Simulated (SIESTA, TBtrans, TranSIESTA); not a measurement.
## 11 atomic layers of InP(001), P-terminated, between Au(100) leads (relaxed at zero bias, lead layers held): electron transport

Which level of theory is enough for the transmission of 11 atomic layers of InP(001), P-terminated, between Au(100) leads (relaxed at zero bias, lead layers held)? The current runs along the third cell vector; the first and last atoms are layers of the leads.

Program: SIESTA 5.4.2, TranSIESTA 5.4.2 and TBtrans 5.4.2. Level of theory: PBE, numerical atomic orbitals (DZP), PseudoDojo norm-conserving files converted to PSML; other levels are named step by step, in the first sound run; inputs show where later runs differ. Results are calculated unless marked as measured.

### Step 1. The starting structure

The cell holds 37 atoms: 26 Au, 6 P and 5 In. Its edges and angles: a = 4.170 Å, b = 4.170 Å, c = 42.856 Å, α = 90.0°, β = 90.0°, γ = 90.0°. Regions: left electrode layer, 8 atoms (8 Au); scattering region, 21 atoms (10 Au, 6 P and 5 In); right electrode layer, 8 atoms (8 Au). The structure's axis is c.

### Step 2. Relaxing the channel

Contact distances set the coupling to the leads, so they are relaxed before any transport step; the lead layers are held so that they stay copies of the electrode cell.

RELAX.fdf reads:

```
SystemLabel RELAX
NumberOfAtoms 37
NumberOfSpecies 3
%block ChemicalSpeciesLabel
  1 79 Au
  2 15 P
  3 49 In
%endblock ChemicalSpeciesLabel
LatticeConstant 1.0 Ang
%block LatticeVectors
  4.170000 0.000000 0.000000
  0.000000 4.170000 0.000000
  0.000000 0.000000 42.856047
%endblock LatticeVectors
AtomicCoordinatesFormat Ang
%block AtomicCoordinatesAndAtomicSpecies
  0.000000 0.000000 1.042500 1
  2.085000 2.085000 1.042500 1
  2.085000 0.000000 3.127500 1
  0.000000 2.085000 3.127500 1
  0.000000 0.000000 5.212500 1
  2.085000 2.085000 5.212500 1
  2.085000 0.000000 7.297500 1
  0.000000 2.085000 7.297500 1
  0.000000 0.000000 9.382500 1
  2.085000 2.085000 9.382500 1
  2.085000 0.000000 11.467500 1
  0.000000 2.085000 11.467500 1
  0.000000 0.000000 12.864953 2
  2.085000 0.000000 14.369067 3
  2.085000 2.085000 15.873181 2
  0.000000 2.085000 17.377295 3
  0.000000 0.000000 18.881410 2
  2.085000 0.000000 20.385524 3
  2.085000 2.085000 21.889638 2
  0.000000 2.085000 23.393752 3
  0.000000 0.000000 24.897866 2
  2.085000 0.000000 26.401980 3
  2.085000 2.085000 27.906094 2
  2.085000 0.000000 29.303547 1
  0.000000 2.085000 29.303547 1
  0.000000 0.000000 31.388547 1
  2.085000 2.085000 31.388547 1
  2.085000 0.000000 33.473547 1
  0.000000 2.085000 33.473547 1
  0.000000 0.000000 35.558547 1
  2.085000 2.085000 35.558547 1
  2.085000 0.000000 37.643547 1
  0.000000 2.085000 37.643547 1
  0.000000 0.000000 39.728547 1
  2.085000 2.085000 39.728547 1
  2.085000 0.000000 41.813547 1
  0.000000 2.085000 41.813547 1
%endblock AtomicCoordinatesAndAtomicSpecies
XC.Functional GGA
XC.Authors PBE
PAO.BasisSize DZP
PAO.EnergyShift 0.01 Ry
PAO.SplitNorm 0.15
Mesh.Cutoff 250 Ry
ElectronicTemperature 800 K
Spin non-polarized
MaxSCFIterations 70
SCF.MustConverge true
SCF.DM.Tolerance 0.001
SCF.H.Tolerance 0.01 eV
SCF.Mixer.Method Pulay
SCF.Mixer.Weight 0.05
SCF.Mixer.History 10
WriteMullikenPop 1
%block kgrid.MonkhorstPack
  4 0 0 0.0
  0 4 0 0.0
  0 0 1 0.0
%endblock kgrid.MonkhorstPack
Diag.ParallelOverK true
MD.TypeOfRun Broyden
MD.Steps 16
MD.MaxForceTol 0.08 eV/Ang
MD.MaxDispl 0.15 Ang
Geometry.Must.Converge false
WriteForces true
WriteMDXmol true
%block Geometry.Constraints
  atom [1 -- 8]
  atom [30 -- 37]
%endblock Geometry.Constraints
```

Command:

```console
$ OMP_NUM_THREADS=1 mpirun -n 4 siesta RELAX.fdf > relax.out
```

Log:

```text
[set-up: chosen lines alone; mixer, timer, moment and ruler lines and repeats of a warning are left out throughout]
                           *  WELCOME TO SIESTA  *
reinit: Reading from file RELAX.fdf
reinit: System Label: RELAX
Semicore shell(s) with  8 electrons included in the valence for Au
Semicore shell(s) with 10 electrons included in the valence for In
%block PAO.Basis                 # Define Basis set
# WARNING: This information might be incomplete!
Au                    5                    # Species label, number of l-shells
 n=5   0   1                         # n, l, Nzeta
   2.437
   1.000
 n=6   0   2                         # n, l, Nzeta
   6.130      4.444
   1.000      1.000
 n=5   1   1                         # n, l, Nzeta
   2.867
   1.000
 n=6   1   1                         # n, l, Nzeta
   6.130
   1.000
 n=5   2   2                         # n, l, Nzeta
   4.668      3.122
   1.000      1.000
P                     2                    # Species label, number of l-shells
 n=3   0   2                         # n, l, Nzeta
   4.859      3.414
   1.000      1.000
 n=3   1   2 P   1                   # n, l, Nzeta, Polarization, NzetaPol
   6.081      4.321
   1.000      1.000
In                    4                    # Species label, number of l-shells
 n=5   0   2                         # n, l, Nzeta
   6.130      4.466
   1.000      1.000
 n=5   1   2                         # n, l, Nzeta
   8.345      6.217
   1.000      1.000
 n=4   2   1                         # n, l, Nzeta
   3.597
   1.000
 n=5   2   1                         # n, l, Nzeta
   8.345
   1.000
%endblock PAO.Basis
siesta: System type = bulk
initatomlists: Number of atoms, orbitals, and projectors:     37   662   848
redata: Spin configuration                          = none
redata: Mesh Cutoff                                 =   250.0000 Ry
redata: Max. number of SCF Iter                     =       70
Total number of electrons:   589.000000
siesta: k-grid: Number of k-points = 11
  [ 1 -- 8 ]
  [ 30 -- 37 ]
                        Begin Broyden opt. move =      0
Attempting to read DM from file... Failed...
InitMesh: MESH = 40 x 40 x 432 = 691200
InitMesh: Mesh cutoff (required, used) =   250.000   254.302 Ry
[...]
iscf     Eharris(eV)        E_KS(eV)     FreeEng(eV)     dDmax    Ef(eV) dHmax(eV)
   scf:    1  -103665.506520  -111208.402333  -111208.922087  1.710841 -0.301096421.845529
   scf:    2   480939.115225    67809.122176    67808.792250 24.213008 -0.152080**********
   scf:    3  -106015.818950  -114619.585108  -114619.823663 24.422846 -1.213925135.698750
   scf:    4  -114886.790957  -114920.507608  -114920.681663  0.485951 -1.214951 16.549046
   scf:    5  -114960.871909  -114942.264681  -114942.430538  0.151910 -1.385161  9.567303
   scf:    6  -114994.242989  -114973.273229  -114973.418152  0.323385 -1.769249 11.292956
   scf:    7  -114984.009351  -114979.762887  -114979.898022  0.113145 -1.875278  6.323355
   scf:    8  -114986.141745  -114983.413239  -114983.545042  0.105574 -1.987917  3.969654
   scf:    9  -114984.959105  -114984.713736  -114984.842506  0.122911 -2.141303  4.718218
   scf:   10  -114985.337791  -114985.054377  -114985.181702  0.013887 -2.158664  3.328381
   scf:   11  -114983.738136  -114985.027048  -114985.154301  0.065783 -2.256529  3.360982
   scf:   12  -114985.426496  -114985.248731  -114985.376015  0.013696 -2.249896  2.264768
[... 100 or more further cycles, with the geometry moves between them ...]
   scf:    8  -114985.858602  -114985.858627  -114985.969597  0.000187 -2.313484  0.015813
   scf:    9  -114985.858644  -114985.858638  -114985.969604  0.000165 -2.313425  0.002510
SCF Convergence by DM+H criterion
max |DM_out - DM_in|         :     0.0001654316
max |H_out - H_in|      (eV) :     0.0025095165
SCF cycle converged after 9 iterations
[...]
siesta: E_KS(eV) =          -114985.8586
[...]
Max    0.089289    constrained
[...]
Begin Broyden opt. move =      8
[...]
InitMesh: MESH = 40 x 40 x 432 = 691200
InitMesh: Mesh cutoff (required, used) =   250.000   254.302 Ry
[...]
iscf     Eharris(eV)        E_KS(eV)     FreeEng(eV)     dDmax    Ef(eV) dHmax(eV)
   scf:    1  -114984.672682  -114985.477980  -114985.590187  0.033705 -2.310813  4.415335
   scf:    2   -84833.894411  -104951.191180  -104951.567012  4.551782 -1.670965735.677392
   scf:    3  -114984.698336  -114985.642908  -114985.754728  4.543223 -2.319801  3.246003
   scf:    4  -114985.844261  -114985.785430  -114985.896325  0.007273 -2.314225  2.115258
   scf:    5  -114985.880439  -114985.842410  -114985.953083  0.004488 -2.314662  1.056273
   scf:    6  -114985.866053  -114985.860149  -114985.970790  0.003560 -2.315234  0.223210
   scf:    7  -114985.860953  -114985.860835  -114985.971508  0.001009 -2.315491  0.036068
   scf:    8  -114985.860839  -114985.860848  -114985.971554  0.000542 -2.315564  0.011859
   scf:    9  -114985.860819  -114985.860840  -114985.971555  0.000261 -2.315599  0.019569
   scf:   10  -114985.860843  -114985.860847  -114985.971561  0.000131 -2.315556  0.008892
SCF Convergence by DM+H criterion
max |DM_out - DM_in|         :     0.0001313987
max |H_out - H_in|      (eV) :     0.0088917570
SCF cycle converged after 10 iterations
[...]
siesta: E_KS(eV) =          -114985.8608
[...]
Max    0.049652    constrained
[...]
outcoor: Relaxed atomic coordinates (Ang):
[...]
siesta: Final energy (eV):
siesta:  Band Struct. =  -17905.387556
siesta:       Kinetic =   36132.642228
siesta:       Hartree =  304787.005432
siesta:         Edftu =       0.000000
siesta:       Eso     =       0.000000
siesta:    Ext. field =       0.000000
siesta:         Exch. =  -20205.232436
siesta:         Corr. =   -1272.711194
siesta:     Bulk bias =       0.000000
siesta:   Exch.-corr. =  -21477.943630
siesta:  Ion-electron = -648457.976155
siesta:       Ion-ion =  214030.411278
siesta:       Ekinion =       0.000000
siesta: D3 dispersion =       0.000000
siesta:         Total = -114985.860847
siesta:         Fermi =      -2.315556
[...]
WARNING: BASIS_ENTHALPY and BASIS_HARRIS_ENTHALPY files are deprecated. They will be removed in future releases.
[...]
Job completed
Job completed
```

Wall time 10 min (4 MPI ranks of Arm Neoverse V1, shared host); peak memory 1.4 GiB.

Step by step:

```
step  energy less that of the first step (eV)
   1                                   0.0000
   2                                  -0.0954
   3                                  -0.2935
   4                                  -0.4013
   5                                  -0.4089
   6                                  -0.4196
   7                                  -0.4310
   8                                  -0.4322
```

The atoms that moved most (Å):

```
atom     dx     dy      dz  length
Au24  0.000  0.000   0.249   0.249
Au11  0.000  0.000  -0.239   0.239
Au26  0.000  0.000   0.104   0.104
Au27  0.000  0.000   0.094   0.094
Au12  0.000  0.000   0.091   0.091
Au25  0.000  0.000  -0.086   0.086
Au10  0.000  0.000  -0.082   0.082
In14  0.000  0.000   0.079   0.079
```

The relaxed structure:

```cif
data_structure
_symmetry_space_group_name_H-M 'P 1'
_symmetry_Int_Tables_number 1
_cell_length_a 4.1700
_cell_length_b 4.1700
_cell_length_c 42.8560
_cell_angle_alpha 90.000
_cell_angle_beta 90.000
_cell_angle_gamma 90.000
_cell_volume 745.22
loop_
_atom_site_label
_atom_site_type_symbol
_atom_site_fract_x
_atom_site_fract_y
_atom_site_fract_z
_atom_site_occupancy
Au1 Au 0.00000 0.00000 0.02433 1
Au2 Au 0.50000 0.50000 0.02433 1
Au3 Au 0.50000 0.00000 0.07298 1
Au4 Au 0.00000 0.50000 0.07298 1
Au5 Au 0.00000 0.00000 0.12163 1
Au6 Au 0.50000 0.50000 0.12163 1
Au7 Au 0.50000 0.00000 0.17028 1
Au8 Au 0.00000 0.50000 0.17028 1
Au9 Au 0.00000 0.00000 0.21721 1
Au10 Au 0.50000 0.50000 0.21703 1
Au11 Au 0.50000 0.00000 0.26201 1
Au12 Au 0.00000 0.50000 0.26971 1
P13 P 0.00000 0.00000 0.30101 1
In14 In 0.50000 0.00000 0.33712 1
P15 P 0.50000 0.50000 0.37155 1
In16 In 0.00000 0.50000 0.40629 1
P17 P 0.00000 0.00000 0.44096 1
In18 In 0.50000 0.00000 0.47568 1
P19 P 0.50000 0.50000 0.51040 1
In20 In 0.00000 0.50000 0.54507 1
P21 P 0.00000 0.00000 0.57981 1
In22 In 0.50000 0.00000 0.61427 1
P23 P 0.50000 0.50000 0.65044 1
Au24 Au 0.50000 0.00000 0.68959 1
Au25 Au 0.00000 0.50000 0.68175 1
Au26 Au 0.00000 0.00000 0.73484 1
Au27 Au 0.50000 0.50000 0.73461 1
Au28 Au 0.50000 0.00000 0.78199 1
Au29 Au 0.00000 0.50000 0.78219 1
Au30 Au 0.00000 0.00000 0.82972 1
Au31 Au 0.50000 0.50000 0.82972 1
Au32 Au 0.50000 0.00000 0.87837 1
Au33 Au 0.00000 0.50000 0.87837 1
Au34 Au 0.00000 0.00000 0.92702 1
Au35 Au 0.50000 0.50000 0.92702 1
Au36 Au 0.50000 0.00000 0.97567 1
Au37 Au 0.00000 0.50000 0.97567 1
```

Numbers from this step:

| Item | Value |
| --- | --- |
| free energy | -114985.9716 eV |
| Fermi energy | -2.316 eV |
| orbitals | 662 |
| largest force component on a free atom | 0.04965 eV/Å |
| geometry steps | 9 |

The path lists 8 of the run's 9 geometries; the energy of the last one is missing from the table. From the first geometry to the last the energy changes by -0.434 eV.

### Step 3. Bulk run of the lead

This step: PBE, numerical atomic orbitals (DZP), PseudoDojo norm-conserving files converted to PSML; periodic bulk run (SIESTA 5.4.2).

System of this step: principal layer of the lead. The structure is cubic, space group Fm-3m (No. 225). The conventional cell has a = 4.170 Å, b = 4.170 Å, c = 4.170 Å, α = 90.00°, β = 90.00°, γ = 90.00°. Nearest to Au lie 12 Au at 2.95 Å.

The half-infinite leads enter through self-energies, which come from the Hamiltonian of one bulk principal layer. This run also gives the lead's Fermi level, to which the junction is matched.

ELEC.fdf reads:

```
SystemLabel ELEC
NumberOfAtoms 8
NumberOfSpecies 3
%block ChemicalSpeciesLabel
  1 79 Au
  2 15 P
  3 49 In
%endblock ChemicalSpeciesLabel
LatticeConstant 1.0 Ang
%block LatticeVectors
  4.170000 0.000000 0.000000
  0.000000 4.170000 0.000000
  0.000000 0.000000 8.340000
%endblock LatticeVectors
AtomicCoordinatesFormat Ang
%block AtomicCoordinatesAndAtomicSpecies
  0.000000 0.000000 1.042500 1
  2.085000 2.085000 1.042500 1
  2.085000 0.000000 3.127500 1
  0.000000 2.085000 3.127500 1
  0.000000 0.000000 5.212500 1
  2.085000 2.085000 5.212500 1
  2.085000 0.000000 7.297500 1
  0.000000 2.085000 7.297500 1
%endblock AtomicCoordinatesAndAtomicSpecies
XC.Functional GGA
XC.Authors PBE
PAO.BasisSize DZP
PAO.EnergyShift 0.01 Ry
PAO.SplitNorm 0.15
Mesh.Cutoff 300 Ry
ElectronicTemperature 300 K
Spin non-polarized
MaxSCFIterations 200
SCF.MustConverge true
SCF.DM.Tolerance 0.0001
SCF.H.Tolerance 0.001 eV
SCF.Mixer.Method Pulay
SCF.Mixer.Weight 0.05
SCF.Mixer.History 10
WriteMullikenPop 1
%block kgrid.MonkhorstPack
  6 0 0 0.0
  0 6 0 0.0
  0 0 12 0.0
%endblock kgrid.MonkhorstPack
Diag.ParallelOverK true
TS.HS.Save true
TS.DE.Save true
```

Command:

```console
$ OMP_NUM_THREADS=1 mpirun -n 4 siesta ELEC.fdf > dzp.lead.out
```

Log:

```text
[set-up: chosen lines alone; mixer, timer, moment and ruler lines and repeats of a warning are left out throughout]
                           *  WELCOME TO SIESTA  *
reinit: Reading from file ELEC.fdf
reinit: System Label: ELEC
Semicore shell(s) with  8 electrons included in the valence for Au
Semicore shell(s) with 10 electrons included in the valence for In
%block PAO.Basis                 # Define Basis set
# WARNING: This information might be incomplete!
Au                    5                    # Species label, number of l-shells
 n=5   0   1                         # n, l, Nzeta
   2.437
   1.000
 n=6   0   2                         # n, l, Nzeta
   6.130      4.444
   1.000      1.000
 n=5   1   1                         # n, l, Nzeta
   2.867
   1.000
 n=6   1   1                         # n, l, Nzeta
   6.130
   1.000
 n=5   2   2                         # n, l, Nzeta
   4.668      3.122
   1.000      1.000
P                     2                    # Species label, number of l-shells
 n=3   0   2                         # n, l, Nzeta
   4.859      3.414
   1.000      1.000
 n=3   1   2 P   1                   # n, l, Nzeta, Polarization, NzetaPol
   6.081      4.321
   1.000      1.000
In                    4                    # Species label, number of l-shells
 n=5   0   2                         # n, l, Nzeta
   6.130      4.466
   1.000      1.000
 n=5   1   2                         # n, l, Nzeta
   8.345      6.217
   1.000      1.000
 n=4   2   1                         # n, l, Nzeta
   3.597
   1.000
 n=5   2   1                         # n, l, Nzeta
   8.345
   1.000
%endblock PAO.Basis
siesta: System type = bulk
initatomlists: Number of atoms, orbitals, and projectors:      8   152   200
redata: Spin configuration                          = none
redata: Mesh Cutoff                                 =   300.0000 Ry
redata: Max. number of SCF Iter                     =      200
Total number of electrons:   152.000000
siesta: k-grid: Number of k-points = 240
Attempting to read DM from file... Failed...
InitMesh: MESH = 48 x 48 x 90 = 207360
InitMesh: Mesh cutoff (required, used) =   300.000   321.851 Ry
[...]
iscf     Eharris(eV)        E_KS(eV)     FreeEng(eV)     dDmax    Ef(eV) dHmax(eV)
   scf:    1   -32185.910798   -32225.055074   -32225.065596  1.796731  0.693016 11.990292
   scf:    2   -32236.641173   -32230.953244   -32230.963551  0.103014  0.419524 10.613905
   scf:    3   -32260.927681   -32251.847213   -32251.854933  0.662901 -1.443272  0.136670
   scf:    4   -32251.781225   -32251.820534   -32251.828362  0.018868 -1.514937  0.263518
   scf:    5   -32251.868657   -32251.850413   -32251.858054  0.016492 -1.559256  0.049754
   scf:    6   -32251.846700   -32251.849534   -32251.857133  0.007368 -1.545263  0.079564
   scf:    7   -32251.851424   -32251.850924   -32251.858540  0.005021 -1.556453  0.006072
mix: Pulay -- inversion failed, > SVD [rank/size] 4 / 6
   scf:    8   -32251.850933   -32251.850933   -32251.858547  0.000454 -1.555685  0.001430
   scf:    9   -32251.850932   -32251.850932   -32251.858547  0.000003 -1.555665  0.001424
   scf:   10   -32251.850932   -32251.850932   -32251.858547  0.000007 -1.555657  0.001343
   scf:   11   -32251.850932   -32251.850932   -32251.858547  0.000006 -1.555649  0.001265
   scf:   12   -32251.850932   -32251.850932   -32251.858548  0.000097 -1.555519  0.000104
SCF Convergence by DM+H criterion
max |DM_out - DM_in|         :     0.0000974670
max |H_out - H_in|      (eV) :     0.0001039715
SCF cycle converged after 12 iterations
[...]
siesta: E_KS(eV) =           -32251.8509
[...]
Max    0.027535    constrained
[...]
siesta: Final energy (eV):
siesta:  Band Struct. =   -5007.516818
siesta:       Kinetic =    9241.665178
siesta:       Hartree =    5919.500859
siesta:         Edftu =       0.000000
siesta:       Eso     =       0.000000
siesta:    Ext. field =       0.000000
siesta:         Exch. =   -5336.336898
siesta:         Corr. =    -329.981047
siesta:     Bulk bias =       0.000000
siesta:   Exch.-corr. =   -5666.317945
siesta:  Ion-electron =  -22022.385210
siesta:       Ion-ion =  -19724.313815
siesta:       Ekinion =       0.000000
siesta: D3 dispersion =       0.000000
siesta:         Total =  -32251.850932
siesta:         Fermi =      -1.555519
[...]
WARNING: BASIS_ENTHALPY and BASIS_HARRIS_ENTHALPY files are deprecated. They will be removed in future releases.
[...]
Mulliken Atomic Populations:
Atom #   charge [q] valence [e]  Species
     1     0.000000   19.000000  Au
     2     0.000000   19.000000  Au
     3    -0.000000   19.000000  Au
     4     0.000000   19.000000  Au
     5    -0.000000   19.000000  Au
     6     0.000000   19.000000  Au
     7    -0.000000   19.000000  Au
     8    -0.000000   19.000000  Au
--------------------
 Total    -0.000000
[...]
Job completed
Job completed
```

Run time: 21 s. Hardware: 4 MPI ranks; peak memory 0.79 GiB.

This step gave:

```yaml
free_energy: -32251.8585 eV
fermi_energy: -1.556 eV
orbitals: 152
largest_coupling_past_the_next_principal_layer: 0 eV
```

SIESTA lists orbital radii in bohr. The longest on the lead's atoms, 6.13 bohr, is 3.24 Å, so two such orbitals overlap up to 6.49 Å; the nearest atoms of layers two apart are 10.63 Å apart. The projectors of the pseudopotentials let the Hamiltonian reach a little farther than the overlap.

A principal layer may touch only the next one. The stored Hamiltonian has no element past the next layer.

(Continued in part 2 of 4.)

[Logs are printed without paths, hosts, clocks, repeated set-up lines and the standing remarks that a program may print on its own settings, such as how far it seeks lower states.]

[Hosts, paths, dates, database ids (printed as entryN), source tags and the programs' standing remarks are cut or masked in the printed files.]

[The hand estimate by Mott's formula is printed only where it lies within 25 % of the full integral.]
